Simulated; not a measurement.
# Stretching the linear La chain, part 2 of 3

Wanted: energy, moment and open channels of the linear La chain from 12 % compression to 30 % stretch.

DFT PBEsol, plane waves, PAW; relaxation of a chain's period (the session's first sound run).

So far. Step 2 (Relaxation of atoms and period): The cell's length comes to 2.920 Å with no moment. That is -24 % against the start, more than a small adjustment.

## (3) The chain at a fixed length, period over the relaxed period 0.88, k-mesh 1×1×32

This step: DFT PBEsol, plane waves, PAW; channels and complex bands of a perfect chain.

The period is set to 0.88 times the relaxed one: shorter bonds widen the bands.

The cell differs from the one that the last finished run ended in (c 2.920 → 2.569 Å).

File input.yaml:

```yaml
crystal:
  lattice:
    - [7.5, 0.0, 0.0]
    - [0.0, 7.5, 0.0]
    - [0.0, 0.0, 2.5692984024]
  atoms:
    - { symbol: La, position: [0.5, 0.5, 0.0], spin: 1.0 }
magnetization:
  spin_polarized: true
kpoints:
  mp_grid: { grid: [1, 1, 32] }
scf:
  occupations: { method: fermi_dirac, width: 0.05 }
hamiltonian:
  xc: pbesol
output:
  transmission:
    e_range: [-2, 2]
    de: 0.035
    kmesh: [1, 1]
    reduced_basis: true
    leads: [[0, 0]]
  stress: true
```

On the command line:

```
$ dft run input.yaml --threads 4 --pin off --max-ram 8192MiB --backend cpu --events-out ev --progress --plain --runs-dir out
```

Numbers of over 12 decimals in the logs are rounded to 6 here.

Output:

```text
[...]
Crystal: 1 atoms, lattice volume = 144.523 Å³
Basis set: ecut = 420 eV, 2849 PW (Γ)
Bands: 10, of which v1, the nominal top of the filled ones, is band 6 counted from 1 (5 counted from 0)
Symmetry: 16 space group operations
[...]
k-points: 17 of 32
[...]
Starting moments: Σ|m| = 1 μB on 1 of 1 site
[...]
SCF iter   1: F=—  HF=-6159.947273 eV  |F-HF|=—  |Δ(HF+E_count)|=         —  Δρ=3.68e-2 (↑3.68e-2 ↓1.83e-2)  dr2=1.16e1  dr2_m=2.35e-1  M=1.044 μB ∫|m|=1.044 μB  β_m=0.30  ethr=3.10e-3  ⟨swp⟩=5.2  Hψ=2099  notcnv=0
[...]
SCF iter  14: F=-6158.619089 eV  HF=-6158.619089 eV  |F-HF|=9.09e-12  |Δ(HF+E_count)|=  3.47e-10  Δρ=4.33e-8 (↑4.33e-8 ↓4.12e-8)  dr2=5.52e-12  dr2_m=1.35e-12  M=0.185 μB ∫|m|=0.185 μB  ethr=1.71e-12  ⟨swp⟩=1.1  Hψ=1043  notcnv=0
SCF 1 converged in 14 iterations: F = -6158.619089 eV  dr2 = 5.52e-12
[...]
transmission: 8 of 48 steps passed
transmission: 12 of 48 steps passed
[...]
transmission: 48 of 48 steps passed
SCF converged after 14 iterations
Magnetization: 0.1852 μB (5.5926 up, 5.4074 down)
Absolute magnetization: 0.1854 μB (∫|ρ↑−ρ↓|, with the PAW one-centre terms)
[...]
Per-site moments (μB) at R_I (Å): [(0.040644, 1.059836)]
Free energy (F): -6158.619089 eV
[...]
Internal energy: -6158.597293 eV  (E = F + TS)
E sigma→0 (E₀):  -6158.608191 eV
Entropy (-TS):   -0.021797 eV (-21.797 meV/atom)
Fermi energy:    0.459508 eV
[...]
--- Stress (GPa, compression-positive) ---
       -0.790871       0.000000       0.000000
        0.000000      -0.790871       0.000000
        0.000000       0.000000       6.786452
  P = ⅓ Tr σ = 1.7349 GPa (17.349 kbar)
--- Band table (eV; the first three rows and the last of 34) ---
[...]
--- Transmission ---
  basis      : 497 plane waves across, 4 finite elements along
  points     : 1, standing for a mesh of 1 x 1
  filling    : by the input's occupations and mesh, since the crystals that have channels conduct as metals do. If one of these is a semiconductor, that mesh has misplaced its level
  energies   : 115 from -2.000000 to 1.990000 eV about the Fermi level, 0.035000 eV apart; the leads are filled to 0.000000 eV, and channels, transmission and decay are at -0.005000 eV
  crystal 0  : La1, at the sites [0, 0], period 2.5693 Å: whole cells are its period
    offset         : up to 0.0000 Å between an atom of the period and one for which it stands
    filled         : 10.4 meV under the level at which it is neutral
    channels       : 4.000000e0 up, 3.000000e0 down
    conductance    : 4.8369e14 S/m² at 300 K; may be off by some 0.0 % by where its bands' edges are placed, 0.4 % from the distance to neutral
```

It took 38 s on 4 threads of Arm Neoverse V2, shared host; peak memory 0.65 GiB; 2.2 min of CPU time.

This step gave:

| Property | Result |
| --- | --- |
| energy at zero smearing | -6158.6082 eV |
| total moment | 0.1852 μB |
| absolute moment | 0.1854 μB |
| channels at the energy nearest the Fermi level, spin up | 4 |
| channels at the energy nearest the Fermi level, spin down | 3 |
| conductance of the lead as this run defines it | 3.512 G₀ |
| band gap | 0 eV |

The open channels of the lead by energy, zero at the Fermi level:

```
energy (eV)  spin up  spin down
      -2.00        0          0
      -1.90        0          0
      -1.79        2          0
      -1.69        2          2
      -1.58        2          2
      -1.48        2          2
      -1.37        2          2
      -1.23        3          3
      -1.12        3          3
      -1.02        3          3
      -0.92        3          3
      -0.81        3          3
      -0.70        3          3
      -0.60        3          3
      -0.49        3          3
      -0.39        3          3
      -0.28        3          3
      -0.18        3          3
      -0.07        4          3
      -0.01        4          3
       0.07        4          3
       0.17        4          4
       0.28        6          5
       0.38        6          6
       0.48        6          6
       0.59        6          6
       0.69        6          6
       0.80        6          6
       0.91        6          6
       1.01        5          5
       1.11        5          5
       1.22        3          5
       1.36        3          3
       1.47        3          3
       1.57        1          1
       1.68        1          1
       1.78        1          1
       1.89        3          3
       1.99        3          3
```

At the computed energy nearest the Fermi level there are 4 spin-up and 3 spin-down channels, and the thermal average gives 3.51 G₀.

## (4) At a set period, period over the relaxed period 0.92, k-mesh 1×1×30

The period is set to 0.92 times the relaxed one: shorter bonds widen the bands.

The cell differs from the one that the last finished run ended in (c 2.569 → 2.686 Å).

Edit input.yaml of step 3 so:

```diff
@@ -4,3 +4,3 @@
     - [0.0, 7.5, 0.0]
-    - [0.0, 0.0, 2.5692984024]
+    - [0.0, 0.0, 2.6860846934]
   atoms:
@@ -10,3 +10,3 @@
 kpoints:
-  mp_grid: { grid: [1, 1, 32] }
+  mp_grid: { grid: [1, 1, 30] }
 scf:
```

Output:

```text
[...]
Crystal: 1 atoms, lattice volume = 151.092 Å³
Basis set: ecut = 420 eV, 3017 PW (Γ)
Bands: 10, of which v1, the nominal top of the filled ones, is band 6 counted from 1 (5 counted from 0)
Symmetry: 16 space group operations
[...]
k-points: 16 of 30
[...]
Starting moments: Σ|m| = 1 μB on 1 of 1 site
[...]
--- Transmission ---
  basis      : 497 plane waves across, 4 finite elements along
  points     : 1, standing for a mesh of 1 x 1
[...]
crystal 0  : La1, at the sites [0, 0], period 2.6861 Å: whole cells are its period
[...]
filled         : 4.5 meV under the level at which it is neutral
    channels       : 4.000000e0 up, 4.000000e0 down
[...]
[key lines of the parts left out:]
SCF converged after 13 iterations
Magnetization: 0.0000 μB (5.5000 up, 5.5000 down)
Free energy (F): -6158.824890 eV
Fermi energy:    0.341938 eV
P = ⅓ Tr σ = 0.7721 GPa (7.721 kbar)
```

Wall time 39 s (4 threads); peak memory 0.62 GiB.

At the computed energy nearest the Fermi level there are 4 spin-up and 4 spin-down channels, and the thermal average gives 4.05 G₀.

Between step 3 and this run (period over the relaxed period 0.92 and k-mesh 1×1×30) the value for the conductance of the lead as this run defines it moves from 3.51 G₀ to 4.05 G₀ (+15 %).

## (5) At a set period, period over the relaxed period 0.96, k-mesh 1×1×29

The period is set to 0.96 times the relaxed one: shorter bonds widen the bands.

The cell differs from the one that the last finished run ended in (c 2.686 → 2.803 Å).

Edit input.yaml of step 4 so:

```diff
@@ -4,3 +4,3 @@
     - [0.0, 7.5, 0.0]
-    - [0.0, 0.0, 2.6860846934]
+    - [0.0, 0.0, 2.8028709844]
   atoms:
@@ -10,3 +10,3 @@
 kpoints:
-  mp_grid: { grid: [1, 1, 30] }
+  mp_grid: { grid: [1, 1, 29] }
 scf:
```

Output:

```text
[...]
Crystal: 1 atoms, lattice volume = 157.661 Å³
Basis set: ecut = 420 eV, 3129 PW (Γ)
Bands: 10, of which v1, the nominal top of the filled ones, is band 6 counted from 1 (5 counted from 0)
Symmetry: 16 space group operations
[...]
k-points: 15 of 29
[...]
Starting moments: Σ|m| = 1 μB on 1 of 1 site
[...]
--- Transmission ---
  basis      : 497 plane waves across, 4 finite elements along
  points     : 1, standing for a mesh of 1 x 1
[...]
crystal 0  : La1, at the sites [0, 0], period 2.8029 Å: whole cells are its period
[...]
filled         : 3.8 meV under the level at which it is neutral
    channels       : 4.000000e0 up, 4.000000e0 down
[...]
[key lines of the parts left out:]
SCF converged after 13 iterations
Magnetization: -0.0000 μB (5.5000 up, 5.5000 down)
Free energy (F): -6158.932020 eV
Fermi energy:    0.195858 eV
P = ⅓ Tr σ = 0.0459 GPa (0.459 kbar)
```

The job ended after 22 s (4 threads; peak memory 0.5 GiB).

At the computed energy nearest the Fermi level there are 4 spin-up and 4 spin-down channels, and the thermal average gives 4.00 G₀.

For the conductance of the lead as this run defines it, step 3 gave 3.51 G₀; this run, with period over the relaxed period 0.96 and k-mesh 1×1×29, gives 4.00 G₀ (+14 %).

## (6) At a set period, period over the relaxed period 1, k-mesh 1×1×28

The period is set to 1.0 times the relaxed one, as the point of reference.

Edit input.yaml of step 5 so:

```diff
@@ -4,3 +4,3 @@
     - [0.0, 7.5, 0.0]
-    - [0.0, 0.0, 2.8028709844]
+    - [0.0, 0.0, 2.9196572755]
   atoms:
@@ -10,3 +10,3 @@
 kpoints:
-  mp_grid: { grid: [1, 1, 29] }
+  mp_grid: { grid: [1, 1, 28] }
 scf:
```

Output:

```text
[...]
Crystal: 1 atoms, lattice volume = 164.231 Å³
Basis set: ecut = 420 eV, 3225 PW (Γ)
Bands: 10, of which v1, the nominal top of the filled ones, is band 6 counted from 1 (5 counted from 0)
Symmetry: 16 space group operations
[...]
k-points: 15 of 28
[...]
Starting moments: Σ|m| = 1 μB on 1 of 1 site
[...]
--- Transmission ---
  basis      : 497 plane waves across, 4 finite elements along
  points     : 1, standing for a mesh of 1 x 1
[...]
crystal 0  : La1, at the sites [0, 0], period 2.9197 Å: whole cells are its period
[...]
filled         : 20.3 meV over the level at which it is neutral
    channels       : 4.000000e0 up, 4.000000e0 down
[...]
[key lines of the parts left out:]
SCF converged after 13 iterations
Magnetization: -0.0000 μB (5.5000 up, 5.5000 down)
Free energy (F): -6158.953859 eV
Fermi energy:    0.089888 eV
P = ⅓ Tr σ = -0.5816 GPa (-5.816 kbar)
```

Wall time 30 s (4 threads); peak memory 0.51 GiB; 1.8 min of CPU time.

At the computed energy nearest the Fermi level there are 4 spin-up and 4 spin-down channels, and the thermal average gives 4.00 G₀.

For the conductance of the lead as this run defines it, step 3 gave 3.51 G₀; this run, with period over the relaxed period 1 and k-mesh 1×1×28, gives 4.00 G₀ (+14 %).

## (7) The chain at a fixed length, period over the relaxed period 1.04, k-mesh 1×1×27

The period is set to 1.04 times the relaxed one: longer bonds narrow the bands.

The cell differs from the one that the last finished run ended in (c 2.920 → 3.036 Å).

Edit input.yaml of step 6 so:

```diff
@@ -4,3 +4,3 @@
     - [0.0, 7.5, 0.0]
-    - [0.0, 0.0, 2.9196572755]
+    - [0.0, 0.0, 3.0364435665]
   atoms:
@@ -10,3 +10,3 @@
 kpoints:
-  mp_grid: { grid: [1, 1, 28] }
+  mp_grid: { grid: [1, 1, 27] }
 scf:
```

Output:

```text
[...]
Crystal: 1 atoms, lattice volume = 170.800 Å³
Basis set: ecut = 420 eV, 3347 PW (Γ)
Bands: 10, of which v1, the nominal top of the filled ones, is band 6 counted from 1 (5 counted from 0)
Symmetry: 16 space group operations
[...]
k-points: 14 of 27
[...]
Starting moments: Σ|m| = 1 μB on 1 of 1 site
[...]
--- Transmission ---
  basis      : 497 plane waves across, 4 finite elements along
  points     : 1, standing for a mesh of 1 x 1
[...]
crystal 0  : La1, at the sites [0, 0], period 3.0364 Å: whole cells are its period
[...]
filled         : 0.3 meV over the level at which it is neutral
    channels       : 4.000000e0 up, 4.000000e0 down
[...]
[key lines of the parts left out:]
SCF converged after 14 iterations
Magnetization: -0.0000 μB (5.5000 up, 5.5000 down)
Free energy (F): -6158.919319 eV
Fermi energy:    -0.011417 eV
P = ⅓ Tr σ = -0.9049 GPa (-9.049 kbar)
```

Run time: 25 s. Hardware: 4 threads; peak memory 0.49 GiB.

At the computed energy nearest the Fermi level there are 4 spin-up and 4 spin-down channels, and the thermal average gives 4.00 G₀. The change of length costs 0.035 eV a cell and leaves no moment.

For the conductance of the lead as this run defines it, step 3 gave 3.51 G₀; this run, with period over the relaxed period 1.04 and k-mesh 1×1×27, gives 4.00 G₀ (+14 %).

## (8) The chain at a fixed length, period over the relaxed period 1.08, k-mesh 1×1×26

The period is set to 1.08 times the relaxed one: longer bonds narrow the bands.

The cell differs from the one that the last finished run ended in (c 3.036 → 3.153 Å).

Edit input.yaml of step 7 so:

```diff
@@ -4,3 +4,3 @@
     - [0.0, 7.5, 0.0]
-    - [0.0, 0.0, 3.0364435665]
+    - [0.0, 0.0, 3.1532298575]
   atoms:
@@ -10,3 +10,3 @@
 kpoints:
-  mp_grid: { grid: [1, 1, 27] }
+  mp_grid: { grid: [1, 1, 26] }
 scf:
```

Output:

```text
[...]
Crystal: 1 atoms, lattice volume = 177.369 Å³
Basis set: ecut = 420 eV, 3499 PW (Γ)
Bands: 10, of which v1, the nominal top of the filled ones, is band 6 counted from 1 (5 counted from 0)
Symmetry: 16 space group operations
[...]
k-points: 14 of 26
[...]
Starting moments: Σ|m| = 1 μB on 1 of 1 site
[...]
--- Transmission ---
  basis      : 497 plane waves across, 4 finite elements along
  points     : 1, standing for a mesh of 1 x 1
[...]
crystal 0  : La1, at the sites [0, 0], period 3.1532 Å: whole cells are its period
[...]
filled         : 4.8 meV under the level at which it is neutral
    channels       : 4.000000e0 up, 4.000000e0 down
[...]
[key lines of the parts left out:]
SCF converged after 13 iterations
Magnetization: 0.0000 μB (5.5000 up, 5.5000 down)
Free energy (F): -6158.847364 eV
Fermi energy:    -0.093048 eV
P = ⅓ Tr σ = -1.1432 GPa (-11.432 kbar)
```

It took 24 s on 4 threads; peak memory 0.51 GiB; 86 s of CPU time.

At the computed energy nearest the Fermi level there are 4 spin-up and 4 spin-down channels, and the thermal average gives 4.00 G₀. The change of length costs 0.109 eV a cell and leaves no moment.

Between step 3 and this run (period over the relaxed period 1.08 and k-mesh 1×1×26) the value for the conductance of the lead as this run defines it moves from 3.51 G₀ to 4.00 G₀ (+14 %).

## (9) At a set period, period over the relaxed period 1.13, k-mesh 1×1×25

The period is set to 1.13 times the relaxed one: longer bonds narrow the bands.

The cell differs from the one that the last finished run ended in (c 3.153 → 3.299 Å).

Edit input.yaml of step 8 so:

```diff
@@ -4,3 +4,3 @@
     - [0.0, 7.5, 0.0]
-    - [0.0, 0.0, 3.1532298575]
+    - [0.0, 0.0, 3.2992127213]
   atoms:
@@ -10,3 +10,3 @@
 kpoints:
-  mp_grid: { grid: [1, 1, 26] }
+  mp_grid: { grid: [1, 1, 25] }
 scf:
```

Output:

```text
[...]
Crystal: 1 atoms, lattice volume = 185.581 Å³
Basis set: ecut = 420 eV, 3675 PW (Γ)
Bands: 10, of which v1, the nominal top of the filled ones, is band 6 counted from 1 (5 counted from 0)
Symmetry: 16 space group operations
[...]
k-points: 13 of 25
[...]
Starting moments: Σ|m| = 1 μB on 1 of 1 site
[...]
--- Transmission ---
  basis      : 497 plane waves across, 5 finite elements along
  points     : 1, standing for a mesh of 1 x 1
[...]
crystal 0  : La1, at the sites [0, 0], period 3.2992 Å: whole cells are its period
[...]
filled         : 2.5 meV under the level at which it is neutral
    channels       : 4.000000e0 up, 4.000000e0 down
[...]
[key lines of the parts left out:]
SCF converged after 14 iterations
Magnetization: 0.0000 μB (5.5000 up, 5.5000 down)
Free energy (F): -6158.724174 eV
Fermi energy:    -0.167798 eV
P = ⅓ Tr σ = -1.3103 GPa (-13.103 kbar)
```

It took 36 s on 4 threads; peak memory 0.58 GiB; 2.1 min of CPU time.

At the computed energy nearest the Fermi level there are 4 spin-up and 4 spin-down channels, and the thermal average gives 4.00 G₀. The change of length costs 0.233 eV a cell and leaves no moment.

For the conductance of the lead as this run defines it, step 3 gave 3.51 G₀; this run, with period over the relaxed period 1.13 and k-mesh 1×1×25, gives 4.00 G₀ (+14 %).

## (10) At a set period, period over the relaxed period 1.2, k-mesh 1×1×23

The period is set to 1.2 times the relaxed one: longer bonds narrow the bands.

The cell differs from the one that the last finished run ended in (c 3.299 → 3.504 Å).

Edit input.yaml of step 9 so:

```diff
@@ -4,3 +4,3 @@
     - [0.0, 7.5, 0.0]
-    - [0.0, 0.0, 3.2992127213]
+    - [0.0, 0.0, 3.5035887306]
   atoms:
@@ -10,3 +10,3 @@
 kpoints:
-  mp_grid: { grid: [1, 1, 25] }
+  mp_grid: { grid: [1, 1, 23] }
 scf:
```

Output:

```text
[...]
Crystal: 1 atoms, lattice volume = 197.077 Å³
Basis set: ecut = 420 eV, 3843 PW (Γ)
Bands: 10, of which v1, the nominal top of the filled ones, is band 6 counted from 1 (5 counted from 0)
Symmetry: 16 space group operations
[...]
k-points: 12 of 23
[...]
Starting moments: Σ|m| = 1 μB on 1 of 1 site
[...]
--- Transmission ---
  basis      : 497 plane waves across, 5 finite elements along
  points     : 1, standing for a mesh of 1 x 1
[...]
crystal 0  : La1, at the sites [0, 0], period 3.5036 Å: whole cells are its period
[...]
filled         : 1.9 meV over the level at which it is neutral
    channels       : 4.000000e0 up, 4.000000e0 down
[...]
[key lines of the parts left out:]
SCF converged after 19 iterations
Magnetization: -0.0001 μB (5.4999 up, 5.5001 down)
Free energy (F): -6158.519320 eV
Fermi energy:    -0.252959 eV
P = ⅓ Tr σ = -1.4071 GPa (-14.071 kbar)
```

Wall time 34 s (4 threads); peak memory 0.54 GiB.

At the computed energy nearest the Fermi level there are 4 spin-up and 4 spin-down channels, and the thermal average gives 4.00 G₀. The change of length costs 0.442 eV a cell and leaves no moment.

For the conductance of the lead as this run defines it, step 3 gave 3.51 G₀; this run, with period over the relaxed period 1.2 and k-mesh 1×1×23, gives 4.00 G₀ (+14 %).

[end of part 2 of 3]

[Logs are printed without paths, hosts, clocks, repeated set-up lines and the standing remarks that a program may print on its own settings, such as how far it seeks lower states.]

[Hosts, paths, dates, database ids (printed as entryN), source tags and the programs' standing remarks are cut or masked in the printed files.]
